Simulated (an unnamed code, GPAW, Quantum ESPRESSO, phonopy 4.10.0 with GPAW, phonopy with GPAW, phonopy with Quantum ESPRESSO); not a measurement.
# LiZnBr3 (Pm-3m): converging finite-displacement phonons, part 2 of 3

Wanted: convergence of finite-displacement phonons of LiZnBr3 (Pm-3m).

Quantum ESPRESSO 7.5; DFT PBE, scalar-relativistic, plane waves, JTH PAW pseudopotentials (first level; the others are named where they enter).

So far, highest optical zone-centre mode (no LO-TO term) (cm⁻¹): step 5 (force constants by phonopy, Quantum ESPRESSO PBE (own cell)) 146.

The structure was built from a prototype and need not be the compound's stable phase.

**7. Force constants by phonopy, shift 0.02 Å**

Level of this step: DFT PBE, scalar-relativistic, plane waves, GPAW PAW setups (phonopy 4.10.0 with GPAW).

File phonons.py:

```python
import numpy as np
import phonopy

ph = phonopy.load('phonopy_disp.yaml', produce_fc=False, is_nac=False)
f = np.load('forces.npy')
ph.forces = f - f.mean(axis=1, keepdims=True)
ph.produce_force_constants()
ph.symmetrize_force_constants()
ph.run_qpoints([[0, 0, 0]])
print('THz', np.round(ph.qpoints.frequencies[0], 3))
ph.set_irreps([0, 0, 0], degeneracy_tolerance=0.05)
ph.show_irreps()
```

The run is started by

```bash
python phonons.py
```

Log:

```text
THz [-5.327 -5.327 -5.327 -0.77  -0.77  -0.77  -0.    -0.     0.     0.735
  0.735  0.735  4.371  4.371  4.371]

-------------------------------
  Irreducible representations
-------------------------------
q-point: [0. 0. 0.]
Point group: m-3m
Point group at q-point: m-3m

Original rotation matrices:

     1         2         3         4         5         6
 --------  --------  --------  --------  --------  --------
  1  0  0  -1  0  0   0 -1  0   0  1  0  -1  0  0   1  0  0
  0  1  0   0 -1  0   1  0  0  -1  0  0   0 -1  0   0  1  0
  0  0  1   0  0 -1   0  0  1   0  0 -1   0  0  1   0  0 -1

     7         8         9        10        11        12
 --------  --------  --------  --------  --------  --------
[...]
13        14        15        16        17        18
 --------  --------  --------  --------  --------  --------
[...]
37        38        39        40        41        42
[...]
43        44        45        46        47        48
[...]
Transformation matrix:

 1.000  0.000  0.000
 0.000  1.000  0.000
[...]
C2        sgd       C3        S6        C4        S4
[...]
C3        S6        C2        sgd       C3        S6
[...]
C4        S4        C3        S6        C4        S4
[...]
C3        S6        C2        sgd       C3        S6
 --------  --------  --------  --------  --------  --------
[...]
C2        sgd       C3        S6        C4        S4
 --------  --------  --------  --------  --------  --------
[...]
0  0 -1   0  0  1   0  0 -1   0  0  1   0  0 -1   0  0  1
  0 -1  0   0  1  0  -1  0  0   1  0  0   0  1  0   0 -1  0

Character table:

  1 (  -5.327): T1u
    ( 3,   0.0) ( 3, 180.0) ( 1,   0.0) ( 1, 180.0) ( 1, 180.0) ( 1,   0.0)
    ( 1,   0.0) ( 1, 180.0) ( 1, 180.0) ( 1,   0.0) ( 1, 180.0) ( 1,   0.0)
    ( 1, 180.0) ( 1,   0.0) ( 1, 180.0) ( 1,   0.0) ( 0,   0.0) ( 0,   0.0)
[...]
4 (  -0.770): T2u
[...]
7 (  -0.000): T1u
[...]
10 (   0.735): T1u
[...]
13 (   4.371): T1u
[...]
( 0,   0.0) ( 0,   0.0) ( 1, 180.0) ( 1,   0.0) ( 0,   0.0) ( 0,   0.0)
    ( 1, 180.0) ( 1,   0.0) ( 0,   0.0) ( 0,   0.0) ( 1,   0.0) ( 1, 180.0)
```

The highest optical mode goes from 146.1 cm⁻¹ in the first run to 145.8 cm⁻¹ in the same cell.

**8. Side by side: Quantum ESPRESSO PBE JTH PAW 50 (own cell) and GPAW PBE 650, shift 0.02 A**

Both runs label their modes, so like is set beside like.

Worked out from the results:

```yaml
root_mean_square_difference: 23.17 cm⁻¹
largest_difference: 46.28 cm⁻¹
```

Optical modes, paired by symmetry label. Frequencies side by side, by row:

```tsv
q (reciprocal lattice)	mode	Quantum ESPRESSO PBE JTH PAW 50 (own cell) (cm⁻¹)	GPAW PBE 650, shift 0.02 A (cm⁻¹)
0 0 0	1	-177.6	-177.7
0 0 0	2	-177.6	-177.7
0 0 0	3	-177.6	-177.7
0 0 0	4	-27.96	-25.68
0 0 0	5	-27.96	-25.68
0 0 0	6	-27.96	-25.68
0 0 0	7	-21.77	24.51
0 0 0	8	-21.77	24.51
0 0 0	9	-21.77	24.51
0 0 0	13	146.1	145.8
0 0 0	14	146.1	145.8
0 0 0	15	146.1	145.8
```

The largest difference on the solved modes is 46.3 cm⁻¹, 26 % of the first level's largest frequency in size, on a mode that goes from 22i to 25 cm⁻¹.

**9. Forces on displaced atoms, shift 0.001 Å**

File forces.py:

```python
import os
import numpy as np
from ase.io import read, write
from gpaw import GPAW, PW, FermiDirac
from glob import glob
from ase.parallel import parprint, world

def calculator(label):
    return GPAW(mode=PW(650), xc='PBE', kpts={'size': (6, 6, 6), 'gamma': True}, occupations=FermiDirac(0.1),
                convergence={'forces': 1e-4, 'density': 1e-7}, maxiter=200, txt=label + '.txt')

forces = []
for name in sorted(glob('POSCAR-*')):
    atoms = read(name, format='vasp')
    atoms.calc = calculator(name.replace('POSCAR', 'disp'))
    forces.append(atoms.get_forces())
    parprint(name, 'energy', round(atoms.get_potential_energy(), 6), 'eV  largest force', round(float(abs(forces[-1]).max()), 5), 'eV/A', flush=True)
if world.rank == 0:
    np.save('forces.npy', np.array(forces))
```

File POSCAR:

```
Li Zn Br
 1.0000000000000000
     5.2158419999999994    0.0000000000000000    0.0000000000000000
     0.0000000000000000    5.2158419999999994    0.0000000000000000
     0.0000000000000000    0.0000000000000000    5.2158419999999994
 Li  Zn  Br 
   1   1   3
Direct
  0.0000000000000000  0.0000000000000000  0.0000000000000000
  0.5000000000000000  0.5000000000000000  0.5000000000000000
  0.5000000000000000  0.5000000000000000  0.0000000000000000
  0.5000000000000000  0.0000000000000000  0.5000000000000000
  0.0000000000000000  0.5000000000000000  0.5000000000000000
```

File displace.py:

```python
import phonopy
from phonopy.interface.calculator import read_crystal_structure, write_supercells_with_displacements

cell, info = read_crystal_structure('POSCAR', interface_mode='vasp')
ph = phonopy.Phonopy(cell, supercell_matrix=[1, 1, 1], primitive_matrix='P')
ph.generate_displacements(distance=0.001)
write_supercells_with_displacements('vasp', ph.supercell, ph.supercells_with_displacements)
ph.save('phonopy_disp.yaml')
print(len(ph.supercells_with_displacements), 'displaced supercells of', len(ph.supercell), 'atoms')
```

The run is started by

```bash
python displace.py
mpirun -n 4 gpaw python forces.py
```

Log:

```text
POSCAR-001 energy -12.026127 eV  largest force 0.00076 eV/A
POSCAR-002 energy -12.026126 eV  largest force 0.00174 eV/A
POSCAR-003 energy -12.026125 eV  largest force 0.00324 eV/A
```

The largest force components lie between 7.6e-4 and 0.0032 eV/Å; forces this small want a tight SCF.

**10. From forces to phonons, shift 0.001 Å**

phonons.py is that of step 7.

The run is started by

```bash
python phonons.py
```

Log:

```text
THz [-5.328 -5.328 -5.328 -0.77  -0.77  -0.77   0.     0.     0.     0.719
  0.719  0.719  4.367  4.367  4.367]

-------------------------------
  Irreducible representations
-------------------------------
q-point: [0. 0. 0.]
Point group: m-3m
Point group at q-point: m-3m

Original rotation matrices:

     1         2         3         4         5         6
 --------  --------  --------  --------  --------  --------
  1  0  0  -1  0  0   0 -1  0   0  1  0  -1  0  0   1  0  0
  0  1  0   0 -1  0   1  0  0  -1  0  0   0 -1  0   0  1  0
  0  0  1   0  0 -1   0  0  1   0  0 -1   0  0  1   0  0 -1

     7         8         9        10        11        12
 --------  --------  --------  --------  --------  --------
[...]
13        14        15        16        17        18
 --------  --------  --------  --------  --------  --------
[...]
37        38        39        40        41        42
[...]
43        44        45        46        47        48
[...]
Transformation matrix:

 1.000  0.000  0.000
 0.000  1.000  0.000
[...]
C2        sgd       C3        S6        C4        S4
[...]
C3        S6        C2        sgd       C3        S6
[...]
C4        S4        C3        S6        C4        S4
[...]
C3        S6        C2        sgd       C3        S6
 --------  --------  --------  --------  --------  --------
[...]
C2        sgd       C3        S6        C4        S4
 --------  --------  --------  --------  --------  --------
[...]
0  0 -1   0  0  1   0  0 -1   0  0  1   0  0 -1   0  0  1
  0 -1  0   0  1  0  -1  0  0   1  0  0   0  1  0   0 -1  0

Character table:

  1 (  -5.328): T1u
    ( 3,   0.0) ( 3, 180.0) ( 1,   0.0) ( 1, 180.0) ( 1, 180.0) ( 1,   0.0)
    ( 1,   0.0) ( 1, 180.0) ( 1, 180.0) ( 1,   0.0) ( 1, 180.0) ( 1,   0.0)
    ( 1, 180.0) ( 1,   0.0) ( 1, 180.0) ( 1,   0.0) ( 0,   0.0) ( 0,   0.0)
[...]
4 (  -0.770): T2u
[...]
7 (  -0.000): T1u
[...]
10 (   0.719): T1u
[...]
13 (   4.367): T1u
[...]
( 0,   0.0) ( 0,   0.0) ( 1, 180.0) ( 1,   0.0) ( 0,   0.0) ( 0,   0.0)
    ( 1, 180.0) ( 1,   0.0) ( 0,   0.0) ( 0,   0.0) ( 1,   0.0) ( 1, 180.0)
```

The highest optical mode goes from 146.1 cm⁻¹ in the first run to 145.7 cm⁻¹ in the same cell.

**11. Side by side: Quantum ESPRESSO PBE JTH PAW 50 (own cell) and GPAW PBE 650, shift 0.001 A**

Worked out from the results:

| Property | Result |
| --- | --- |
| root-mean-square difference | 22.91 cm⁻¹ |
| largest difference | 45.76 cm⁻¹ |

Optical modes, paired by symmetry label. Frequencies side by side, by row:

```tsv
q (reciprocal lattice)	mode	Quantum ESPRESSO PBE JTH PAW 50 (own cell) (cm⁻¹)	GPAW PBE 650, shift 0.001 A (cm⁻¹)
0 0 0	1	-177.6	-177.7
0 0 0	2	-177.6	-177.7
0 0 0	3	-177.6	-177.7
0 0 0	4	-27.96	-25.7
0 0 0	5	-27.96	-25.7
0 0 0	6	-27.96	-25.7
0 0 0	7	-21.77	23.99
0 0 0	8	-21.77	23.99
0 0 0	9	-21.77	23.99
0 0 0	13	146.1	145.7
0 0 0	14	146.1	145.7
0 0 0	15	146.1	145.7
```

The largest difference on the solved modes is 45.8 cm⁻¹, 26 % of the first level's largest frequency in size, on a mode that goes from 22i to 24 cm⁻¹.

**12. Forces on displaced atoms, shift 0.005 Å**

forces.py is that of step 9.

POSCAR is that of step 9.

Changes to displace.py since step 9:

```diff
@@ -5,3 +5,3 @@
 ph = phonopy.Phonopy(cell, supercell_matrix=[1, 1, 1], primitive_matrix='P')
-ph.generate_displacements(distance=0.001)
+ph.generate_displacements(distance=0.005)
 write_supercells_with_displacements('vasp', ph.supercell, ph.supercells_with_displacements)
```

The run is started by

```bash
python displace.py
mpirun -n 4 gpaw python forces.py
```

Log:

```text
POSCAR-001 energy -12.026136 eV  largest force 0.00381 eV/A
POSCAR-002 energy -12.026117 eV  largest force 0.00868 eV/A
POSCAR-003 energy -12.026098 eV  largest force 0.01619 eV/A
```

The largest force components lie between 0.0038 and 0.016 eV/Å; forces this small want a tight SCF.

**13. Force constants by phonopy, shift 0.005 Å**

phonons.py is that of step 10.

The run is started by

```bash
python phonons.py
```

Log:

```text
THz [-5.327 -5.327 -5.327 -0.77  -0.77  -0.77   0.     0.     0.     0.72
  0.72   0.72   4.368  4.368  4.368]

-------------------------------
  Irreducible representations
-------------------------------
q-point: [0. 0. 0.]
Point group: m-3m
Point group at q-point: m-3m

Original rotation matrices:

     1         2         3         4         5         6
 --------  --------  --------  --------  --------  --------
  1  0  0  -1  0  0   0 -1  0   0  1  0  -1  0  0   1  0  0
  0  1  0   0 -1  0   1  0  0  -1  0  0   0 -1  0   0  1  0
  0  0  1   0  0 -1   0  0  1   0  0 -1   0  0  1   0  0 -1

     7         8         9        10        11        12
 --------  --------  --------  --------  --------  --------
[...]
13        14        15        16        17        18
 --------  --------  --------  --------  --------  --------
[...]
37        38        39        40        41        42
[...]
43        44        45        46        47        48
[...]
Transformation matrix:

 1.000  0.000  0.000
 0.000  1.000  0.000
[...]
C2        sgd       C3        S6        C4        S4
[...]
C3        S6        C2        sgd       C3        S6
[...]
C4        S4        C3        S6        C4        S4
[...]
C3        S6        C2        sgd       C3        S6
 --------  --------  --------  --------  --------  --------
[...]
C2        sgd       C3        S6        C4        S4
 --------  --------  --------  --------  --------  --------
[...]
0  0 -1   0  0  1   0  0 -1   0  0  1   0  0 -1   0  0  1
  0 -1  0   0  1  0  -1  0  0   1  0  0   0  1  0   0 -1  0

Character table:

  1 (  -5.327): T1u
    ( 3,   0.0) ( 3, 180.0) ( 1,   0.0) ( 1, 180.0) ( 1, 180.0) ( 1,   0.0)
    ( 1,   0.0) ( 1, 180.0) ( 1, 180.0) ( 1,   0.0) ( 1, 180.0) ( 1,   0.0)
    ( 1, 180.0) ( 1,   0.0) ( 1, 180.0) ( 1,   0.0) ( 0,   0.0) ( 0,   0.0)
[...]
4 (  -0.770): T2u
[...]
7 (  -0.000): T1u
[...]
10 (   0.720): T1u
[...]
13 (   4.368): T1u
[...]
( 0,   0.0) ( 0,   0.0) ( 1, 180.0) ( 1,   0.0) ( 0,   0.0) ( 0,   0.0)
    ( 1, 180.0) ( 1,   0.0) ( 0,   0.0) ( 0,   0.0) ( 1,   0.0) ( 1, 180.0)
```

The highest optical mode goes from 146.1 cm⁻¹ in the first run to 145.7 cm⁻¹ in the same cell.

**14. Side by side: Quantum ESPRESSO PBE JTH PAW 50 (own cell) and GPAW PBE 650, shift 0.005 A**

Numbers from this step:

- root-mean-square difference: 22.92 cm⁻¹
- largest difference: 45.79 cm⁻¹

Optical modes, paired by symmetry label. Frequencies side by side, by row:

```tsv
q (reciprocal lattice)	mode	Quantum ESPRESSO PBE JTH PAW 50 (own cell) (cm⁻¹)	GPAW PBE 650, shift 0.005 A (cm⁻¹)
0 0 0	1	-177.6	-177.7
0 0 0	2	-177.6	-177.7
0 0 0	3	-177.6	-177.7
0 0 0	4	-27.96	-25.7
0 0 0	5	-27.96	-25.7
0 0 0	6	-27.96	-25.7
0 0 0	7	-21.77	24.02
0 0 0	8	-21.77	24.02
0 0 0	9	-21.77	24.02
0 0 0	13	146.1	145.7
0 0 0	14	146.1	145.7
0 0 0	15	146.1	145.7
```

The largest difference on the solved modes is 45.8 cm⁻¹, 26 % of the first level's largest frequency in size, on a mode that goes from 22i to 24 cm⁻¹.

**15. Displaced cells, shift 0.05 Å**

forces.py is that of step 12.

POSCAR is that of step 12.

Changes to displace.py since step 12:

```diff
@@ -5,3 +5,3 @@
 ph = phonopy.Phonopy(cell, supercell_matrix=[1, 1, 1], primitive_matrix='P')
-ph.generate_displacements(distance=0.005)
+ph.generate_displacements(distance=0.05)
 write_supercells_with_displacements('vasp', ph.supercell, ph.supercells_with_displacements)
```

The run is started by

```bash
python displace.py
mpirun -n 4 gpaw python forces.py
```

Log:

```text
POSCAR-001 energy -12.027078 eV  largest force 0.03803 eV/A
POSCAR-002 energy -12.025176 eV  largest force 0.08938 eV/A
POSCAR-003 energy -12.023217 eV  largest force 0.16278 eV/A
```

The largest force components lie between 0.038 and 0.16 eV/Å.

**16. From forces to phonons, shift 0.05 Å**

phonons.py is that of step 13.

The run is started by

```bash
python phonons.py
```

Log:

```text
THz [-5.324 -5.324 -5.324 -0.767 -0.767 -0.767 -0.     0.     0.     0.802
  0.802  0.802  4.387  4.387  4.387]

-------------------------------
  Irreducible representations
-------------------------------
q-point: [0. 0. 0.]
Point group: m-3m
Point group at q-point: m-3m

Original rotation matrices:

     1         2         3         4         5         6
 --------  --------  --------  --------  --------  --------
  1  0  0  -1  0  0   0 -1  0   0  1  0  -1  0  0   1  0  0
  0  1  0   0 -1  0   1  0  0  -1  0  0   0 -1  0   0  1  0
  0  0  1   0  0 -1   0  0  1   0  0 -1   0  0  1   0  0 -1

     7         8         9        10        11        12
 --------  --------  --------  --------  --------  --------
[...]
13        14        15        16        17        18
 --------  --------  --------  --------  --------  --------
[...]
37        38        39        40        41        42
[...]
43        44        45        46        47        48
[...]
Transformation matrix:

 1.000  0.000  0.000
 0.000  1.000  0.000
[...]
C2        sgd       C3        S6        C4        S4
[...]
C3        S6        C2        sgd       C3        S6
[...]
C4        S4        C3        S6        C4        S4
[...]
C3        S6        C2        sgd       C3        S6
 --------  --------  --------  --------  --------  --------
[...]
C2        sgd       C3        S6        C4        S4
 --------  --------  --------  --------  --------  --------
[...]
0  0 -1   0  0  1   0  0 -1   0  0  1   0  0 -1   0  0  1
  0 -1  0   0  1  0  -1  0  0   1  0  0   0  1  0   0 -1  0

Character table:

  1 (  -5.324): T1u
    ( 3,   0.0) ( 3, 180.0) ( 1,   0.0) ( 1, 180.0) ( 1, 180.0) ( 1,   0.0)
    ( 1,   0.0) ( 1, 180.0) ( 1, 180.0) ( 1,   0.0) ( 1, 180.0) ( 1,   0.0)
    ( 1, 180.0) ( 1,   0.0) ( 1, 180.0) ( 1,   0.0) ( 0,   0.0) ( 0,   0.0)
[...]
4 (  -0.767): T2u
[...]
7 (  -0.000): T1u
[...]
10 (   0.802): T1u
[...]
13 (   4.387): T1u
[...]
( 0,   0.0) ( 0,   0.0) ( 1, 180.0) ( 1,   0.0) ( 0,   0.0) ( 0,   0.0)
    ( 1, 180.0) ( 1,   0.0) ( 0,   0.0) ( 0,   0.0) ( 1,   0.0) ( 1, 180.0)
```

The highest optical mode goes from 146.1 cm⁻¹ in the first run to 146.3 cm⁻¹ in the same cell.

**17. Side by side: Quantum ESPRESSO PBE JTH PAW 50 (own cell) and GPAW PBE 650, shift 0.05 A**

Numbers from this step:

```
root-mean-square difference : 24.29 cm⁻¹
largest difference          : 48.52 cm⁻¹
```

Optical modes, paired by symmetry label. Frequencies side by side, by row:

```tsv
q (reciprocal lattice)	mode	Quantum ESPRESSO PBE JTH PAW 50 (own cell) (cm⁻¹)	GPAW PBE 650, shift 0.05 A (cm⁻¹)
0 0 0	1	-177.6	-177.6
0 0 0	2	-177.6	-177.6
0 0 0	3	-177.6	-177.6
0 0 0	4	-27.96	-25.58
0 0 0	5	-27.96	-25.58
0 0 0	6	-27.96	-25.58
0 0 0	7	-21.77	26.75
0 0 0	8	-21.77	26.75
0 0 0	9	-21.77	26.75
0 0 0	13	146.1	146.3
0 0 0	14	146.1	146.3
0 0 0	15	146.1	146.3
```

The largest difference on the solved modes is 48.5 cm⁻¹, 27 % of the first level's largest frequency in size, on a mode that goes from 22i to 27 cm⁻¹.

**18. Forces on displaced atoms, shift 0.1 Å**

forces.py is that of step 15.

POSCAR is that of step 15.

Changes to displace.py since step 15:

```diff
@@ -5,3 +5,3 @@
 ph = phonopy.Phonopy(cell, supercell_matrix=[1, 1, 1], primitive_matrix='P')
-ph.generate_displacements(distance=0.05)
+ph.generate_displacements(distance=0.1)
 write_supercells_with_displacements('vasp', ph.supercell, ph.supercells_with_displacements)
```

The run is started by

```bash
python displace.py
mpirun -n 4 gpaw python forces.py
```

Log:

```text
POSCAR-001 energy -12.029925 eV  largest force 0.07577 eV/A
POSCAR-002 energy -12.0219 eV  largest force 0.19436 eV/A
POSCAR-003 energy -12.014394 eV  largest force 0.33085 eV/A
```

The largest force components lie between 0.076 and 0.33 eV/Å.

**19. From forces to phonons, shift 0.1 Å**

phonons.py is that of step 16.

The run is started by

```bash
python phonons.py
```

Log:

```text
THz [-5.314 -5.314 -5.314 -0.757 -0.757 -0.757 -0.    -0.     0.     0.998
  0.998  0.998  4.445  4.445  4.445]

-------------------------------
  Irreducible representations
-------------------------------
q-point: [0. 0. 0.]
Point group: m-3m
Point group at q-point: m-3m

Original rotation matrices:

     1         2         3         4         5         6
 --------  --------  --------  --------  --------  --------
  1  0  0  -1  0  0   0 -1  0   0  1  0  -1  0  0   1  0  0
  0  1  0   0 -1  0   1  0  0  -1  0  0   0 -1  0   0  1  0
  0  0  1   0  0 -1   0  0  1   0  0 -1   0  0  1   0  0 -1

     7         8         9        10        11        12
 --------  --------  --------  --------  --------  --------
[...]
13        14        15        16        17        18
 --------  --------  --------  --------  --------  --------
[...]
37        38        39        40        41        42
[...]
43        44        45        46        47        48
[...]
Transformation matrix:

 1.000  0.000  0.000
 0.000  1.000  0.000
[...]
C2        sgd       C3        S6        C4        S4
[...]
C3        S6        C2        sgd       C3        S6
[...]
C4        S4        C3        S6        C4        S4
[...]
C3        S6        C2        sgd       C3        S6
 --------  --------  --------  --------  --------  --------
[...]
C2        sgd       C3        S6        C4        S4
 --------  --------  --------  --------  --------  --------
[...]
0  0 -1   0  0  1   0  0 -1   0  0  1   0  0 -1   0  0  1
  0 -1  0   0  1  0  -1  0  0   1  0  0   0  1  0   0 -1  0

Character table:

  1 (  -5.314): T1u
    ( 3,   0.0) ( 3, 180.0) ( 1,   0.0) ( 1, 180.0) ( 1, 180.0) ( 1,   0.0)
    ( 1,   0.0) ( 1, 180.0) ( 1, 180.0) ( 1,   0.0) ( 1, 180.0) ( 1,   0.0)
    ( 1, 180.0) ( 1,   0.0) ( 1, 180.0) ( 1,   0.0) ( 0,   0.0) ( 0,   0.0)
[...]
4 (  -0.757): T2u
[...]
7 (  -0.000): T1u
[...]
10 (   0.998): T1u
[...]
13 (   4.445): T1u
[...]
( 0,   0.0) ( 0,   0.0) ( 1, 180.0) ( 1,   0.0) ( 0,   0.0) ( 0,   0.0)
    ( 1, 180.0) ( 1,   0.0) ( 0,   0.0) ( 0,   0.0) ( 1,   0.0) ( 1, 180.0)
```

The highest optical mode goes from 146.1 cm⁻¹ in the first run to 148.3 cm⁻¹ in the same cell.

**20. Side by side: Quantum ESPRESSO PBE JTH PAW 50 (own cell) and GPAW PBE 650, shift 0.1 A**

Numbers from this step:

| Property | Result |
| --- | --- |
| root-mean-square difference | 27.59 cm⁻¹ |
| largest difference | 55.07 cm⁻¹ |

Optical modes, paired by symmetry label. Frequencies side by side, by row:

```tsv
q (reciprocal lattice)	mode	Quantum ESPRESSO PBE JTH PAW 50 (own cell) (cm⁻¹)	GPAW PBE 650, shift 0.1 A (cm⁻¹)
0 0 0	1	-177.6	-177.3
0 0 0	2	-177.6	-177.3
0 0 0	3	-177.6	-177.3
0 0 0	4	-27.96	-25.26
0 0 0	5	-27.96	-25.26
0 0 0	6	-27.96	-25.26
0 0 0	7	-21.77	33.3
0 0 0	8	-21.77	33.3
0 0 0	9	-21.77	33.3
0 0 0	13	146.1	148.3
0 0 0	14	146.1	148.3
0 0 0	15	146.1	148.3
```

The largest difference on the solved modes is 55.1 cm⁻¹, 31 % of the first level's largest frequency in size, on a mode that goes from 22i to 33 cm⁻¹.

(Continued in part 3 of 3.)

[Host names and launcher messages were left out of these logs when they were recorded.]

[Logs are printed without paths, hosts, clocks, repeated set-up lines and the standing remarks that a program may print on its own settings, such as how far it seeks lower states.]

[Hosts, paths, dates, database ids (printed as entryN), source tags and the programs' standing remarks are cut or masked in the printed files.]
